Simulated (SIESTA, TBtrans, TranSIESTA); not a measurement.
# Transport through C5 chain between two B chains (relaxed at zero bias, lead layers held), part 3 of 6

Wanted: T(E) and the current-voltage curve of C5 chain between two B chains (relaxed at zero bias, lead layers held). The current runs along the third cell vector; the first and last atoms are layers of the leads.

SIESTA 5.4.2, TranSIESTA 5.4.2 and TBtrans 5.4.2; PBE, numerical atomic orbitals (DZP), PseudoDojo norm-conserving files converted to PSML; Green functions with half-infinite leads (the session's first sound run).

So far. Step 3 (The electrode): SIESTA lists orbital radii in bohr. The longest on the lead's atoms, 6.39 bohr, is 3.38 Å, so two such orbitals overlap up to 6.77 Å; the nearest atoms of layers two apart are 9.30 Å apart. The projectors of the pseudopotentials let the Hamiltonian reach a little farther than the overlap. Step 4 (Self-consistent junction, 0 V): The open region is not held to a fixed charge; it ends 0.025 electron under neutrality, which is small.

### Step 5. Transmission at zero bias

This step: PBE, numerical atomic orbitals (DZP), PseudoDojo norm-conserving files converted to PSML; open system by non-equilibrium Green functions (TBtrans 5.4.2).

T(E) comes from the Green function of the saved Hamiltonian with both leads attached, energy by energy.

TBT.fdf

```
TS.Voltage 0 eV
%block TBT.k
  1 0 0 0.0
  0 1 0 0.0
  0 0 1 0.0
%endblock TBT.k
%block TBT.Contour.line
  from -2.0125 eV to 2.0125 eV
  delta 0.025 eV
  method mid-rule
%endblock TBT.Contour.line
TBT.T.Bulk true
TBT.DOS.Gf true
TBT.T.Eig 3
TBT.Elecs.Eta 0.0001 eV
TBT.DOS.A true
TBT.Current.Orb true
%include DEV.fdf
```

On the command line:

```
$ OMP_NUM_THREADS=1 mpirun -n 4 tbtrans TBT.fdf > main.tbt0.out
```

Log:

```text
[set-up: chosen lines alone; mixer, timer, moment and ruler lines and repeats of a warning are left out throughout]
                           *  WELCOME TO TBtrans  *
reinit: Reading from file TBT.fdf
reinit: System Label: DEV
tbt: Number of transport k-points = 1
tbt: Electronic temperature (reference)             =  300.0000 K
tbt: No applied bias
tbt:           >> Electrodes <<
tbt: >> Left
tbt:   Chemical shift                               =    0.000000 eV
tbt:   Electronic temperature                       =  300.000000 K
tbt:   Electrode self-energy imaginary Eta          =  0.1000E-03 eV
tbt: >> Right
tbt:   Chemical shift                               =    0.000000 eV
tbt:   Electronic temperature                       =  300.000000 K
tbt:   Electrode self-energy imaginary Eta          =  0.1000E-03 eV
ts:              >> TBtrans contour <<
 Left principal cell is perfect!
 Right principal cell is perfect!
Region (9): [A]-device
  [ 6 -- 14 ]
  [ 1 -- 5 ]
  [ 6 -- 9 ]
  [ 15 -- 19 ]
  [ 11 -- 14 ]
Region (3): [TRI] device region
tbt: [memory] sum of electrode and sparse: 1.210 MB
tbt: Estimated file size of DEV.TBT.nc: 6.770 MB
[...]
Currents (ensure entire Fermi function window):
Left -> Right, V [V] / I [A]:  0.00000     V /  0.00000     A
Left -> Right, V [V] / P [W]:  0.00000     V /  0.00000     W
```

It took 1.6 s on 4 MPI ranks of Arm Neoverse V2, shared host; peak memory 0.18 GiB.

Numbers from this step:

```
transmission at the Fermi level : 1.631
open channels of the lead       : 1.999
conductance                     : 1.631 G₀
thermopower                     : -0.2780 μV/K
```

One spin; set to 0 where a lead has no channel. Table of transmission by energy, zero at the Fermi level:

```
energy (eV)  transmission
     -2.000             0
     -1.900             0
     -1.800             0
     -1.700             0
     -1.600             0
     -1.500             0
     -1.400             0
     -1.300             0
     -1.200             0
     -1.100             0
     -1.000             0
     -0.900         0.378
     -0.800         0.987
     -0.700          1.27
     -0.600          1.42
     -0.500          1.51
     -0.400          1.56
     -0.300          1.59
     -0.200          1.61
     -0.100          1.62
      0.000          1.63
      0.100          1.64
      0.200          1.64
      0.300          1.65
      0.400          1.65
      0.500          1.66
      0.600          1.67
      0.700          1.69
      0.800          1.70
      0.900          1.72
      1.000          1.74
      1.100          1.77
      1.200          1.79
      1.300          1.82
      1.400          1.84
      1.500          1.87
      1.600          1.89
      1.700          1.91
      1.800          1.94
      1.900          1.95
      2.000          1.97
```

Mulliken DOS an atom, one spin over height of the atomic layer and energy from the Fermi level.

log10 of the mean of each cell in states/eV. Values, 12 rows by 9 columns:
```
-0.9 -0.8 -1.1 -1.0 -1.1 -1.0 -1.1 -0.8 -0.9
-0.8 -0.8 -1.1 -1.0 -1.1 -1.0 -1.1 -0.8 -0.8
-0.8 -0.8 -1.1 -1.0 -1.1 -1.0 -1.1 -0.8 -0.8
-0.7 -0.8 -1.1 -1.0 -1.1 -1.0 -1.1 -0.8 -0.7
-0.6 -0.8 -1.1 -1.1 -1.0 -1.1 -1.1 -0.8 -0.6
-0.6 -0.8 -1.0 -1.1 -1.0 -1.1 -1.0 -0.8 -0.6
-0.6 -0.8 -1.0 -1.1 -1.0 -1.1 -1.0 -0.8 -0.6
-0.6 -0.8 -0.9 -1.1 -0.9 -1.1 -0.9 -0.8 -0.6
-0.9 -0.9 -1.1 -1.4 -1.1 -1.4 -1.1 -0.9 -0.8
-3.0 -2.7 -2.9 -3.6 -2.8 -3.6 -2.9 -2.7 -3.0
-4.0 -4.4 -5.1 -5.5 -5.0 -5.5 -5.1 -4.5 -4.0
-4.0 -4.6 -5.5 -5.7 -5.6 -5.7 -5.5 -4.6 -4.0
```
Columns: height of the atomic layer (Å) from 8.51 to 19.5 (not evenly spaced); rows upwards: energy from the Fermi level (eV) from -2 to 2.

One spin. The open channels of the lead by energy, zero at the Fermi level:

```
energy (eV)  open channels of the lead
     -1.000                     1.7e-7
     -0.900                       2.00
     -0.800                       2.00
     -0.700                       2.00
     -0.600                       2.00
     -0.500                       2.00
     -0.400                       2.00
     -0.300                       2.00
     -0.200                       2.00
     -0.100                       2.00
      0.000                       2.00
      0.100                       2.00
      0.200                       2.00
      0.300                       2.00
      0.400                       2.00
      0.500                       2.00
      0.600                       2.00
      0.700                       2.00
      0.800                       2.00
      0.900                       2.00
      1.000                       2.00
      1.100                       2.00
      1.200                       2.00
      1.300                       2.00
      1.400                       2.00
      1.500                       2.00
      1.600                       2.00
      1.700                       2.00
      1.800                       2.00
      1.900                       2.00
      2.000                       2.00
```

One spin; device region. Density of states, device against energy, zero at the Fermi level; read off at these points:

```
energy (eV)  density of states, device (states/eV)
      -2.00                                 2.7e-4
      -1.90                                 2.7e-4
      -1.80                                 2.7e-4
      -1.70                                 2.8e-4
      -1.60                                 2.9e-4
      -1.50                                 3.1e-4
      -1.40                                 3.6e-4
      -1.30                                 5.2e-4
      -1.20                                0.00165
      -1.10                                 0.0657
      -1.00                                0.00190
      -0.90                                  0.774
      -0.80                                   1.17
      -0.70                                   1.28
      -0.60                                   1.31
      -0.50                                   1.33
      -0.48                                   1.33
      -0.40                                   1.32
      -0.30                                   1.32
      -0.20                                   1.31
      -0.10                                   1.30
       0.00                                   1.29
       0.10                                   1.28
       0.20                                   1.27
       0.30                                   1.26
       0.40                                   1.24
       0.50                                   1.23
       0.60                                   1.21
       0.70                                   1.20
       0.80                                   1.18
       0.90                                   1.17
       1.00                                   1.15
       1.10                                   1.13
       1.20                                   1.12
       1.30                                   1.10
       1.40                                   1.09
       1.50                                   1.07
       1.60                                   1.06
       1.70                                   1.04
       1.80                                   1.03
       1.90                                   1.02
       2.00                                   1.01
```

Table of eigenchannel transmission by energy, zero at the Fermi level:

```
energy (eV)  channel 1 = channel 2  channel 3
     -2.000                2.8e-12    1.3e-13
     -1.800                7.9e-12    1.3e-13
     -1.600                3.4e-11    1.3e-13
     -1.400                2.8e-10    1.3e-13
     -1.200                 1.5e-8    1.3e-13
     -1.000                 1.6e-7    1.3e-13
     -0.800                  0.493    1.3e-13
     -0.600                  0.711    1.3e-13
     -0.400                  0.781    1.2e-13
     -0.200                  0.806    1.2e-13
      0.000                  0.816    1.2e-13
      0.200                  0.820    1.2e-13
      0.400                  0.826    1.2e-13
      0.600                  0.836    1.2e-13
      0.800                  0.852    1.2e-13
      1.000                  0.872    1.1e-13
      1.200                  0.895    1.2e-13
      1.400                  0.921    1.2e-13
      1.600                  0.946    1.3e-13
      1.800                  0.968    1.3e-13
      2.000                  0.985    1.4e-13
```

The conductance is 1.63 G0. The largest eigenchannels at the Fermi level pass 0.82 and 0.82. By hand: With G0 = 2e²/h = 77.48 µS, G = 1.63 × 77.48 µS = 126 µS, a resistance of 7.91 kΩ. The shot noise follows from the channels: F = ΣT(1 − T)/ΣT = 0.301 / 1.63 = 0.18.

[end of part 3 of 6]

[Logs are printed without paths, hosts, clocks, repeated set-up lines and the standing remarks that a program may print on its own settings, such as how far it seeks lower states.]

[Hosts, paths, dates, database ids (printed as entryN), source tags and the programs' standing remarks are cut or masked in the printed files.]

[The hand estimate by Mott's formula is printed only where it lies within 25 % of the full integral.]
